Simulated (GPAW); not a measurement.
## Sc2CCl2 MXene monolayer: dipole along the normal against field, fitted and tested on a withheld row

System: Sc2CCl2 MXene monolayer, 2 Cl, 2 Sc and 1 C in the cell. Cell as run: a = 3.442, b = 3.442, c = 23.800 Å, angles 90.0, 90.0, 120.0°, 5 atoms. From the study “Screening of a field by Sc2CCl2 MXene monolayer”.

Method: GPAW, PAW setups; layer in a repeated cell with vacuum, relaxation of atoms and in-plane cell; induced dipole against applied field (GPAW 26.7.0). Settings shared by all rows: cutoff 500 eV. The levels nearest the Fermi level on the mesh lie 0.893 eV apart, so the slab is gapped there: the smearing puts the Fermi level inside the gap, and from either face the ionisation energy is the work function plus 0.45 eV. Both are Kohn-Sham levels on the mesh, and semilocal gaps are too small, so the affinity tends to come out too large and the ionisation energy too small. The layer's cell and atoms come from the relaxation; spin-orbit coupling and temperature are left out.

The table, with one value held back:

| field (V/Å) | dipole along the normal (e·Å) |
| --- | --- |
| -0.2 | -0.0776 |
| -0.1 | -0.0388 |
| -0.05 | ? |
| 0 | -0.0001 |
| 0.05 | 0.0194 |
| 0.1 | 0.0388 |
| 0.2 | 0.0776 |
| 0.3 | 0.1165 |

Q: Fit the rows given and predict the dipole along the normal at field = -0.05 V/Å.

**Law.** In a weak field the induced dipole is proportional to the field, so the points should lie on a straight line whose intercept is the permanent dipole. In symbols, p = c0 + c1 F, with dipole along the normal in e·Å.

**Fit.** Least squares on 7 rows: the means are 0.05 for F and 0.0194 for the value; the sums about the means are Sxx = 0.175 and Sxy = 0.06793. So c1 = Sxy/Sxx = 0.388171 and c0 = 0.0194 − c1 × 0.05 = -8.5714e-6.

| field (V/Å) | computed | fit | computed − fit |
| --- | --- | --- | --- |
| -0.2 | -0.0776 | -0.07764 | 0.00004 |
| -0.1 | -0.0388 | -0.03883 | 0.00003 |
| 0 | -0.0001 | -0.00001 | -0.00009 |
| 0.05 | 0.0194 | 0.01940 | 0.00000 |
| 0.1 | 0.0388 | 0.03881 | -0.00001 |
| 0.2 | 0.0776 | 0.07763 | -0.00003 |
| 0.3 | 0.1165 | 0.11644 | 0.00006 |

The slope, 0.388 e Å²/V, is the response of the cell; times 14.40 eV Å it is a polarisability volume α of 5.59 Å³. Over the cell's area of 10.26 Å², 4πα/A = 6.85 Å, which in a slab model is d (1 − 1/ε).

**Prediction.** At field = -0.05 V/Å the law predicts -0.01942 e·Å. The computed value is -0.0194 e·Å, within one unit of its last digit of the prediction. The row lies between fitted rows, so this is an interpolation. The miss is of the size of the rounding of the printed values.

Wall times in the study that this comes from, which may hold more runs than are used here (GPAW, whole script, PBE, Sc2CCl2, 5 atoms, k-mesh 12×12, cutoff 500 eV): 8 runs, 43 s to 3.3 min each, on 1 thread of AMD EPYC 9R14 (Zen 4), shared host.

[Hosts, paths, dates, database ids (printed as entryN), source tags and the programs' standing remarks are cut or masked in the printed files.]
